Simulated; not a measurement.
# Simulated STM of Ta2CF2 MXene, 2 layers, AB, part 2 of 3

Aim: Tersoff-Hamann images and vacuum spectra of Ta2CF2 MXene, 2 layers, AB.

Plane-wave DFT, PBE-D3(BJ), built-in PAW (the session's first sound run).

So far. Step 2 (Relaxation): The lattice constant a goes from 3.226 to 3.174 Å.

### 3. Images and spectra

This step: plane-wave DFT, PBE-D3(BJ), built-in PAW; Tersoff-Hamann images.

In the Tersoff-Hamann model the current follows the density of the states between the Fermi level and the bias, at the tip's place. That density is a faint tail, so the mesh is dense, empty bands are added and converged tightly, and narrow windows give the spectrum.

The cell differs from the one that the last finished run ended in (c 54.372 → 29.825 Å).

input.yaml reads:

```yaml
crystal:
  lattice:
    - [3.1744352963, 0.0, 0.0]
    - [-1.5872176481, 2.7491416093, 0.0]
    - [0.0, 0.0, 29.825160456]
  atoms:
    - { symbol: F, position: [0.3333333333, 0.6666666667, 0.2849942756] }
    - { symbol: Ta, position: [0.6666666667, 0.3333333333, 0.3323577546] }
    - { symbol: C, position: [0.0, 0.0, 0.3692592679] }
    - { symbol: Ta, position: [0.3333333333, 0.6666666667, 0.406151665] }
    - { symbol: F, position: [0.6666666667, 0.3333333333, 0.4532465555] }
    - { symbol: F, position: [0.6666666667, 0.3333333333, 0.5467534445] }
    - { symbol: Ta, position: [0.0, 0.0, 0.593848335] }
    - { symbol: C, position: [0.3333333333, 0.6666666667, 0.6307407321] }
    - { symbol: Ta, position: [0.6666666667, 0.3333333333, 0.6676422454] }
    - { symbol: F, position: [0.0, 0.0, 0.7150057244] }
kpoints:
  mp_grid: { grid: [24, 24, 1] }
hamiltonian:
  xc: pbe
  dispersion: d3bj
scf:
  occupations: { method: fermi_dirac, width: 0.05 }
  convergence: { dr2_threshold: 1.0e-09 }
  n_extra_bands: 18
efield:
  axis: 3
  dipole_correction: true
  ramp_position: 0.97
  ramp_width: 0.06
output:
  band_densities:
    - { e_range: [-1.0, 0] }
    - { e_range: [-1.5, 0] }
    - { e_range: [-2.5, 0] }
    - { e_range: [0, 1.0] }
    - { e_range: [0, 1.5] }
    - { e_range: [0, 2.5] }
    - { e_range: [-3.0, -2.8] }
    - { e_range: [-2.8, -2.6] }
    - { e_range: [-2.6, -2.4] }
    - { e_range: [-2.4, -2.2] }
    - { e_range: [-2.2, -2.0] }
    - { e_range: [-2.0, -1.8] }
    - { e_range: [-1.8, -1.6] }
    - { e_range: [-1.6, -1.4] }
    - { e_range: [-1.4, -1.2] }
    - { e_range: [-1.2, -1.0] }
    - { e_range: [-1.0, -0.8] }
    - { e_range: [-0.8, -0.6] }
    - { e_range: [-0.6, -0.4] }
    - { e_range: [-0.4, -0.2] }
    - { e_range: [-0.2, 0.0] }
    - { e_range: [0.0, 0.2] }
    - { e_range: [0.2, 0.4] }
    - { e_range: [0.4, 0.6] }
    - { e_range: [0.6, 0.8] }
    - { e_range: [0.8, 1.0] }
    - { e_range: [1.0, 1.2] }
    - { e_range: [1.2, 1.4] }
    - { e_range: [1.4, 1.6] }
    - { e_range: [1.6, 1.8] }
    - { e_range: [1.8, 2.0] }
    - { e_range: [2.0, 2.2] }
    - { e_range: [2.2, 2.4] }
    - { e_range: [2.4, 2.6] }
    - { e_range: [2.6, 2.8] }
    - { e_range: [2.8, 3.0] }
  band_residual_tolerance: 0.0001
  dos: { projected: true, e_range: [-5, 4] }
  write_potential: true
  write_density: true
  volumetric_format: npy
basis:
  ecutwfc: "600 eV"
```

On the command line:

```console
$ dft run input.yaml --threads 2 --pin off --max-ram 3072MiB --backend cpu --events-out ev --progress --plain --runs-dir out
```

Numbers of over 12 decimals in the logs are rounded to 6 here.

The log of the run:

```text
[...]
Crystal: 10 atoms, lattice volume = 260.283 Å³
Basis set: ecut = 600 eV, 8687 PW (Γ)
Bands: 62, of which v1, the nominal top of the filled ones, is band 44 counted from 1 (43 counted from 0)
Symmetry: 6 space group operations
k-points: 61 of 576 (time reversal used)
[...]
SCF iter   1: F=—  HF=-43471.264391 eV  |F-HF|=—  |Δ(HF+E_count)|=         —  Δρ=6.07e-3  dr2=3.36e-1  ethr=1.77e-3  p=0.000 e·Å  D=4.54e-14 V/Å  ΔV_dip=-0.00 eV  dr2_dipole=1.52e-7  V_vac-E_F(+/−)=4.74/4.74 eV  ⟨swp⟩=7.8  Hψ=18214  notcnv=0  defer=199
efield: sawtooth ramp at fractional position 0.9700 (set: `efield.ramp_position`, or a place that a band, a saddle search or an elastic batch's reference lends), width 0.0600; the density the first Hamiltonian is built on has a dipole p = 0.000 e·Å; the dipole correction subtracts the counter field D = 4.54e-14 V/Å, which shifts the + side's vacuum level by -0.00 eV against the − side's; the planar-averaged density in the ramp window peaks in size at 4.4e-5 e/Å³
[...]
SCF iter   2: F=—  HF=-43471.224703 eV  |F-HF|=—  |Δ(HF+E_count)|=   3.97e-2  Δρ=4.34e-3  dr2=2.32e-1  ethr=3.81e-4  p=0.000 e·Å  D=1.19e-5 V/Å  ΔV_dip=-0.00 eV  dr2_dipole=2.67e-7  V_vac-E_F(+/−)=3.61/3.61 eV  ⟨swp⟩=3.6  Hψ=7086  notcnv=0  defer=495
[...]
SCF iter   9: F=-43471.196012 eV  HF=-43471.196012 eV  |F-HF|=5.09e-11  |Δ(HF+E_count)|=   5.85e-9  Δρ=3.33e-7  dr2=3.04e-10  ethr=1.14e-12  p=0.000 e·Å  D=4.52e-9 V/Å  ΔV_dip=-0.00 eV  dr2_dipole=1.24e-14  V_vac-E_F(+/−)=3.83/3.83 eV  ⟨swp⟩=18.5  Hψ=18921  notcnv=0
SCF 1 converged in 9 iterations: F = -43471.196012 eV  dr2 = 3.04e-10
[...]
NSCF: frozen V_eff on 19 k-points
efield: sawtooth ramp at fractional position 0.9700 (kept from the solve that this one continues, or follows in the run), width 0.0600; the density the first Hamiltonian is built on has a dipole p = 0.000 e·Å; the dipole correction subtracts the counter field D = 4.52e-9 V/Å, which shifts the + side's vacuum level by -0.00 eV against the − side's; the planar-averaged density in the ramp window peaks in size at 1.3e-7 e/Å³
[...]
SCF converged after 9 iterations
Free energy (F): -43471.196012 eV
[...]
Internal energy: -43471.178560 eV  (E = F + TS)
E sigma→0 (E₀):  -43471.187286 eV
Entropy (-TS):   -0.017453 eV (-1.745 meV/atom)
Fermi energy:    5.212999 eV
Dipole field:    D = -0.000000 V/Å  (p = -0.000000 e·Å, saw-weighted, corrected)
Work function:   Φ+ = 3.8297 eV   Φ− = 3.8297 eV
Levels:          The Fermi level and band energies are counted from a zero that moves with the ramp; work functions are not
[...]
--- Band table (eV; the first three rows and the last of 61) ---
  k-point 0: bands = [... 40 lower, 3.4896, 3.4896, 3.4897, 3.4897, 4.5080, 4.5227, 5.6805, 5.9177, ... 14 higher]
  k-point 1: bands = [... 40 lower, 3.4208, 3.4217, 3.5308, 3.5312, 4.5183, 4.5314, 5.7657, 6.0117, ... 14 higher]
  k-point 2: bands = [... 40 lower, 3.2384, 3.2401, 3.6527, 3.6535, 4.5483, 4.5591, 5.9346, 6.1887, ... 14 higher]
  k-point 60: bands = [... 40 lower, 4.0310, 4.0310, 4.5633, 4.5813, 4.5813, 4.6289, 7.1275, 7.1275, ... 14 higher]
--- Band densities, each state counted as filled ---
  window                                       electrons  max residual (eV)  cut levels
  e_range: [-1, 0]                              2.243056             4.2e-6           0
  e_range: [-1.5, 0]                            3.444444             4.2e-6           0
  e_range: [-2.5, 0]                            5.354167             4.2e-6           0
  e_range: [0, 1]                               3.090278             5.0e-5           0
  e_range: [0, 1.5]                             7.472222             5.0e-5           0
  e_range: [0, 2.5]                            16.250000             5.0e-5           0
  e_range: [-3, -2.8]                           0.500000             2.7e-6           0
  e_range: [-2.8, -2.6]                         0.333333             2.7e-6           0
  e_range: [-2.6, -2.4]                         0.541667             2.7e-6           0
  e_range: [-2.4, -2.2]                         0.458333             2.6e-6           0
  e_range: [-2.2, -2]                           0.083333             2.6e-6           0
  e_range: [-2, -1.8]                           0.333333             2.6e-6           0
  e_range: [-1.8, -1.6]                         0.347222             3.1e-6           0
  e_range: [-1.6, -1.4]                         0.666667             3.0e-6           0
  e_range: [-1.4, -1.2]                         0.416667             2.8e-6           0
  e_range: [-1.2, -1]                           0.472222             3.1e-6           0
  e_range: [-1, -0.8]                           0.416667             2.6e-6           0
  e_range: [-0.8, -0.6]                         0.486111             3.3e-6           0
  e_range: [-0.6, -0.4]                         0.465278             3.4e-6           0
  e_range: [-0.4, -0.2]                         0.500000             3.7e-6           0
  e_range: [-0.2, 0]                            0.375000             4.2e-6           0
  e_range: [0, 0.2]                             0.500000             3.2e-5           0
  e_range: [0.2, 0.4]                           0.166667             5.0e-5           0
  e_range: [0.4, 0.6]                           0.586806             5.0e-5           0
  e_range: [0.6, 0.8]                           0.940972             3.5e-5           0
  e_range: [0.8, 1]                             0.895833             3.5e-5           0
  e_range: [1, 1.2]                             1.229167             3.1e-5           0
  e_range: [1.2, 1.4]                           2.142361             3.4e-5           0
  e_range: [1.4, 1.6]                           2.375000             3.2e-5           0
  e_range: [1.6, 1.8]                           2.065972             2.6e-5           0
  e_range: [1.8, 2]                             2.152778             2.7e-5           0
  e_range: [2, 2.2]                             1.569444             3.5e-5           0
  e_range: [2.2, 2.4]                           1.187500             2.2e-5           0
  e_range: [2.4, 2.6]                           1.395833             2.4e-5           0
  e_range: [2.6, 2.8]                           1.375000             3.4e-5           0
  e_range: [2.8, 3]                             1.000000             3.3e-5           0
```

Run time: 5 min. Hardware: 2 threads of Arm Neoverse N1, shared host; peak memory 1.9 GiB; 9.8 min of CPU time.

Numbers from this step:

| Quantity | Value |
| --- | --- |
| energy at zero smearing | -43471.1873 eV |
| work function, upper face | 3.830 eV |
| dipole along the normal | -1.83e-7 e·Å |
| decay constant at -1 V | 1.189 Å⁻¹ |
| decay constant at -1.5 V | 1.206 Å⁻¹ |
| decay constant at -2.5 V | 1.230 Å⁻¹ |
| decay constant at +1 V | 0.9383 Å⁻¹ |
| decay constant at +1.5 V | 0.8904 Å⁻¹ |
| decay constant at +2.5 V | 0.8213 Å⁻¹ |

Tip height over the top atom over a1 and a2. Constant current at the density 2.159e-04 e/Å^3, sample bias +1.5 V.

Values in Å, 12 rows by 16 columns, each cell a mean:
```
3.016 3.015 3.011 3.007 3.002 2.998 2.994 2.992 2.993 2.995 2.999 3.004 3.009 3.013 3.016 3.017
3.013 3.010 3.006 3.002 2.997 2.993 2.991 2.991 2.992 2.996 3.000 3.005 3.009 3.012 3.014 3.014
3.008 3.004 3.000 2.995 2.992 2.989 2.988 2.989 2.992 2.996 3.000 3.004 3.008 3.010 3.011 3.010
3.001 2.998 2.994 2.991 2.989 2.987 2.988 2.989 2.992 2.995 2.999 3.002 3.005 3.006 3.005 3.004
2.996 2.993 2.991 2.989 2.988 2.988 2.988 2.990 2.993 2.995 2.998 2.999 3.000 3.001 3.000 2.998
2.994 2.992 2.991 2.991 2.990 2.990 2.991 2.992 2.993 2.995 2.996 2.996 2.996 2.996 2.996 2.995
2.995 2.995 2.995 2.995 2.995 2.994 2.994 2.994 2.994 2.994 2.994 2.994 2.994 2.994 2.994 2.994
2.999 3.000 3.001 3.001 3.000 2.999 2.998 2.996 2.995 2.994 2.993 2.993 2.994 2.995 2.996 2.997
3.005 3.007 3.007 3.007 3.005 3.003 3.000 2.998 2.995 2.994 2.993 2.994 2.995 2.998 3.000 3.003
3.011 3.012 3.012 3.010 3.008 3.005 3.001 2.998 2.995 2.994 2.994 2.996 2.999 3.003 3.006 3.009
3.015 3.016 3.014 3.012 3.008 3.004 3.000 2.997 2.995 2.994 2.996 2.999 3.003 3.007 3.011 3.014
3.017 3.016 3.014 3.011 3.006 3.002 2.998 2.995 2.994 2.995 2.998 3.002 3.007 3.011 3.014 3.016
```
Columns: a1 from 0 to 0.963; rows upwards: a2 from 0 to 0.963.

Tip height over the top atom over a1 and a2. Constant current at the density 4.680e-04 e/Å^3, sample bias +2.5 V.

Values in Å, 12 rows by 16 columns, each cell a mean:
```
3.009 3.008 3.006 3.003 3.000 2.997 2.995 2.994 2.994 2.996 2.998 3.001 3.004 3.007 3.008 3.009
3.007 3.005 3.002 2.998 2.995 2.992 2.990 2.990 2.991 2.994 2.998 3.001 3.004 3.006 3.008 3.008
3.004 3.001 2.997 2.993 2.990 2.987 2.987 2.987 2.990 2.993 2.997 3.001 3.004 3.006 3.007 3.006
3.000 2.997 2.993 2.989 2.987 2.985 2.985 2.987 2.990 2.994 2.998 3.002 3.005 3.006 3.005 3.004
2.998 2.994 2.990 2.988 2.986 2.986 2.987 2.989 2.992 2.996 3.000 3.002 3.004 3.004 3.003 3.001
2.996 2.993 2.990 2.989 2.988 2.989 2.990 2.993 2.996 2.999 3.001 3.003 3.003 3.003 3.001 2.999
2.997 2.995 2.993 2.992 2.993 2.993 2.995 2.997 2.999 3.001 3.003 3.003 3.003 3.002 3.001 2.999
2.999 2.998 2.998 2.998 2.998 2.999 3.000 3.001 3.002 3.003 3.003 3.003 3.003 3.002 3.001 3.000
3.003 3.002 3.002 3.002 3.003 3.003 3.003 3.003 3.003 3.003 3.003 3.003 3.003 3.004 3.004 3.003
3.006 3.006 3.006 3.006 3.006 3.005 3.004 3.004 3.003 3.002 3.002 3.003 3.004 3.005 3.006 3.006
3.008 3.008 3.008 3.007 3.006 3.005 3.003 3.001 3.001 3.001 3.001 3.003 3.004 3.006 3.007 3.008
3.009 3.009 3.008 3.006 3.004 3.002 3.000 2.998 2.997 2.998 3.000 3.002 3.004 3.006 3.008 3.009
```
Columns: a1 from 0 to 0.963; rows upwards: a2 from 0 to 0.963.

Tip height over the top atom over a1 and a2. Constant current at the density 3.944e-05 e/Å^3, sample bias +2.5 V.

Ten even steps from '0' (4.497 Å) to '9' (4.509 Å):
```
998654321100000001123456899
987553211000000001123557899
765542100000000000124556788
655421000000000000124556777
543210000000000000123455555
432100000000000000123455555
321000000000000000123444444
211000000000000001123333333
110000000000000001122233222
100000000000000001122222221
000000000000000001122222211
000000000000000001122222110
000000000000000011222222110
000000000000000112222222110
000000000000001122233222110
000000000000011222333222110
111000001111112223333222111
111111111111122233333222111
222222222222222333333222222
333443333222222333332222223
445554443222222222222222234
555555543322222222222223345
667665543322222222222233455
788775543222111111122234557
999875543221111111122345578
999875543211000001123455789
999765432110000001123456799
```
Columns: a1 from 0 to 0.963; rows upwards: a2 from 0 to 0.963.

Tip height over the top atom over a1 and a2. Constant current at the density 3.845e-06 e/Å^3, sample bias -2.5 V.

Values in Å, 12 rows by 16 columns, each cell a mean:
```
3.14 3.12 3.10 3.06 3.02 2.98 2.94 2.92 2.93 2.95 3.00 3.04 3.08 3.11 3.13 3.14
3.11 3.09 3.06 3.02 2.98 2.94 2.92 2.92 2.93 2.97 3.01 3.05 3.08 3.11 3.12 3.12
3.07 3.04 3.01 2.97 2.94 2.91 2.90 2.91 2.94 2.97 3.01 3.04 3.07 3.08 3.09 3.08
3.01 2.98 2.96 2.93 2.90 2.89 2.89 2.91 2.94 2.96 2.99 3.02 3.03 3.04 3.04 3.03
2.95 2.94 2.92 2.91 2.90 2.90 2.90 2.91 2.93 2.95 2.96 2.98 2.98 2.98 2.98 2.97
2.92 2.92 2.92 2.92 2.92 2.92 2.92 2.92 2.92 2.92 2.93 2.93 2.93 2.93 2.93 2.93
2.94 2.95 2.96 2.96 2.96 2.96 2.94 2.93 2.92 2.90 2.89 2.89 2.89 2.90 2.91 2.92
2.99 3.00 3.01 3.01 3.01 2.99 2.97 2.94 2.91 2.89 2.87 2.87 2.88 2.91 2.93 2.96
3.05 3.06 3.07 3.06 3.04 3.02 2.98 2.95 2.91 2.88 2.88 2.89 2.91 2.95 2.99 3.02
3.10 3.11 3.10 3.09 3.06 3.03 2.99 2.95 2.91 2.89 2.90 2.92 2.96 3.01 3.04 3.07
3.13 3.13 3.12 3.10 3.07 3.03 2.98 2.94 2.92 2.91 2.93 2.97 3.01 3.06 3.09 3.12
3.14 3.14 3.12 3.09 3.05 3.01 2.97 2.93 2.92 2.93 2.97 3.01 3.05 3.09 3.12 3.14
```
Columns: a1 from 0 to 0.963; rows upwards: a2 from 0 to 0.963.

Density over a1 and a2. Constant height 4.5 Å over the top atom, sample bias +2.5 V.

Values in units of 1e-5 e/Å³, 12 rows by 16 columns, each cell a mean:
```
4.0 4.0 4.0 4.0 3.9 3.9 3.9 3.9 3.9 3.9 3.9 3.9 4.0 4.0 4.0 4.0
4.0 4.0 4.0 3.9 3.9 3.9 3.9 3.9 3.9 3.9 3.9 3.9 4.0 4.0 4.0 4.0
4.0 3.9 3.9 3.9 3.9 3.9 3.9 3.9 3.9 3.9 3.9 3.9 4.0 4.0 4.0 4.0
3.9 3.9 3.9 3.9 3.9 3.9 3.9 3.9 3.9 3.9 3.9 3.9 3.9 4.0 4.0 3.9
3.9 3.9 3.9 3.9 3.9 3.9 3.9 3.9 3.9 3.9 3.9 3.9 3.9 3.9 3.9 3.9
3.9 3.9 3.9 3.9 3.9 3.9 3.9 3.9 3.9 3.9 3.9 3.9 3.9 3.9 3.9 3.9
3.9 3.9 3.9 3.9 3.9 3.9 3.9 3.9 3.9 3.9 3.9 3.9 3.9 3.9 3.9 3.9
3.9 3.9 3.9 3.9 3.9 3.9 3.9 3.9 3.9 3.9 3.9 3.9 3.9 3.9 3.9 3.9
3.9 4.0 4.0 4.0 3.9 3.9 3.9 3.9 3.9 3.9 3.9 3.9 3.9 3.9 3.9 3.9
4.0 4.0 4.0 4.0 4.0 3.9 3.9 3.9 3.9 3.9 3.9 3.9 3.9 3.9 4.0 4.0
4.0 4.0 4.0 4.0 4.0 3.9 3.9 3.9 3.9 3.9 3.9 3.9 3.9 4.0 4.0 4.0
4.0 4.0 4.0 4.0 4.0 3.9 3.9 3.9 3.9 3.9 3.9 3.9 4.0 4.0 4.0 4.0
```
Columns: a1 from 0 to 0.963; rows upwards: a2 from 0 to 0.963.

The local density of states 4 A over the top atom by energy, zero at the Fermi level; values in e/(Å³ eV):

| energy (eV) | mean over the cell | over F (atom 10) | over Ta (atom 9) | over C (atom 8) |
| --- | --- | --- | --- | --- |
| -2.90 | 3.9e-8 | 5.1e-8 | 2.8e-8 | 3.8e-8 |
| -2.70 | 3.8e-8 | 4.7e-8 | 3.1e-8 | 3.6e-8 |
| -2.30 | 3.8e-8 | 5.4e-8 | 2.7e-8 | 3.4e-8 |
| -2.10 | 6.1e-10 | 5.4e-10 | 6.7e-10 | 6.1e-10 |
| -1.70 | 9.5e-9 | 8.8e-9 | 1.0e-8 | 9.3e-9 |
| -1.50 | 3.2e-8 | 3.9e-8 | 2.9e-8 | 3.0e-8 |
| -1.10 | 7.7e-8 | 9.7e-8 | 6.9e-8 | 6.7e-8 |
| -0.90 | 1.0e-7 | 1.3e-7 | 8.6e-8 | 8.2e-8 |
| -0.50 | 3.2e-7 | 3.7e-7 | 2.9e-7 | 2.9e-7 |
| -0.30 | 4.8e-7 | 5.5e-7 | 4.5e-7 | 4.5e-7 |
| -0.10 | 3.0e-7 | 3.7e-7 | 2.8e-7 | 2.6e-7 |
| 0.30 | 2.5e-7 | 2.9e-7 | 2.4e-7 | 2.3e-7 |
| 0.50 | 2.3e-6 | 2.5e-6 | 2.3e-6 | 2.3e-6 |
| 0.90 | 2.6e-5 | 2.7e-5 | 2.6e-5 | 2.6e-5 |
| 1.10 | 2.7e-5 | 2.7e-5 | 2.6e-5 | 2.6e-5 |
| 1.50 | 5.4e-5 | 5.5e-5 | 5.4e-5 | 5.3e-5 |
| 1.70 | 4.6e-5 | 4.6e-5 | 4.6e-5 | 4.5e-5 |
| 2.10 | 5.7e-5 | 5.8e-5 | 5.7e-5 | 5.7e-5 |
| 2.30 | 6.1e-5 | 6.2e-5 | 6.2e-5 | 6.1e-5 |
| 2.70 | 9.4e-5 | 9.5e-5 | 9.5e-5 | 9.3e-5 |
| 2.90 | 2.7e-4 | 2.7e-4 | 2.7e-4 | 2.7e-4 |

States from 0 to 1 eV. The planar mean of the window's density by height over the top atom:

| height over the top atom (Å) | planar mean of the window's density (e/Å³) |
| --- | --- |
| 1.50 | 9.4e-4 |
| 1.75 | 6.3e-4 |
| 2.00 | 4.2e-4 |
| 2.25 | 2.7e-4 |
| 2.50 | 1.8e-4 |
| 2.75 | 1.1e-4 |
| 3.00 | 7.1e-5 |
| 3.25 | 4.5e-5 |
| 3.50 | 2.8e-5 |
| 3.75 | 1.7e-5 |
| 4.00 | 1.1e-5 |
| 4.25 | 6.8e-6 |
| 4.50 | 4.3e-6 |
| 4.75 | 2.7e-6 |
| 5.00 | 1.7e-6 |
| 5.25 | 1.0e-6 |
| 5.50 | 6.6e-7 |
| 5.75 | 4.1e-7 |
| 6.00 | 2.6e-7 |
| 6.25 | 1.6e-7 |
| 6.50 | 1.0e-7 |
| 6.75 | 6.3e-8 |

Projected DOS per atom over height of the atomic layer and energy from the Fermi level. Layers: F Ta C Ta F F Ta C Ta F from below.

Ten even steps from '_' (0.00 states/eV) to '@' (2.39 states/eV), each cell a mean:
```
__::..::____::..::__
__++..++____++..++__
__==__==____==__==__
__**__**____**__**__
__##..##____##..##__
__@@..@@____@@..@@__
__@@__@@____@@__@@__
__==__==____==__==__
__::__::____::__::__
__..__..____..__..__
__::__::____::__::__
__::__::____::__::__
__..__..____..__..__
__::__::____::__::__
____________________
__..__..____..__..__
__..__..____..__..__
__..__..____..__..__
__..__..____..__..__
____________________
____________________
____________________
```
Columns: height of the atomic layer (Å) from 8.5 to 21.3 (not evenly spaced); rows upwards: energy from the Fermi level (eV) from -4.97 to 3.92.

Band density in the ca plane at fractional y = 0.667, with atoms of F and Ta and C within 0.2 Å of it.

Ten steps, logarithmic in the rise over the least value, from '0' (0.00 Å⁻³) to '9' (0.11 Å⁻³), each cell a mean:
```
76655664211000011235787777875321100000000000
76655664211000011235787777875321100000000000
76666775311000001246776666776421000000000000
66778987531000001246765665676420000000000000
56899889852100001356665665666431000000000000
56899789852100001356665665666431000000000000
66788987642000001246765665676421000000000000
66667875321000001246776666776421000000000000
```
Columns run along c (16.0 Å, from fractional 0.34 to 0.88 of the cell), rows up along a (3.2 Å). Atoms in or near the plane, at fractional coordinates: Ta at (0.41, 0.33), C at (0.63, 0.33).

Band density in the ca plane at fractional y = 0.667, with atoms of F and Ta and C within 0.2 Å of it.

Ten steps, logarithmic in the rise over the least value, from '0' (0.00 Å⁻³) to '9' (0.13 Å⁻³), each cell a mean:
```
00000000000000001368987666676421100011224688
00000000000000001368986666666421100011234688
00000000000000011246887777887531100001135787
00000000000000134534666788998753100000136776
00000000000001258972456799889974100000246776
00000000000001258972456799889974200000246776
00000000000000135643566788998753100000146776
00000000000000011236777777887531100000135787
```
Columns run along c (16.0 Å, from fractional 0.08 to 0.62 of the cell), rows up along a (3.2 Å). Atoms in or near the plane, at fractional coordinates: F at (0.28, 0.33), Ta at (0.41, 0.33).

Band density in the ca plane at fractional y = 0.667, with atoms of F and Ta and C within 0.2 Å of it.

Ten steps, logarithmic in the rise over the least value, from '0' (0.00 Å⁻³) to '9' (0.18 Å⁻³), each cell a mean:
```
00000000000000000001357997776776521110001233
00000000000000000001358997666676521110011233
00000000000000000011236788777888642100001135
00000000000000000124543677788999853100000135
00000000000000000258983466789989975200000135
00000000000000000258993466789989975200000135
00000000000000000135653577789999864200000135
00000000000000000011235788777898642100000135
```
Columns run along c (16.0 Å, from fractional 0.04 to 0.58 of the cell), rows up along a (3.2 Å). Atoms in or near the plane, at fractional coordinates: F at (0.28, 0.33), Ta at (0.41, 0.33).

By hand: a state at energy E under a flat barrier decays with κ = 0.512 √(barrier in eV) Å⁻¹. For the window at +1 V the mean barrier is 3.83 − (+0.50) = 3.33 eV, so κ = 0.93 Å⁻¹ for states at the zone centre; the fit gives 0.94 Å⁻¹. The two agree.

Over the biases and setpoints the corrugation runs from 0.012 to 0.28 Å.

(Continued in part 3 of 3.)

[Logs are printed without paths, hosts, clocks, repeated set-up lines and the standing remarks that a program may print on its own settings, such as how far it seeks lower states.]

[Hosts, paths, dates, database ids (printed as entryN), source tags and the programs' standing remarks are cut or masked in the printed files.]
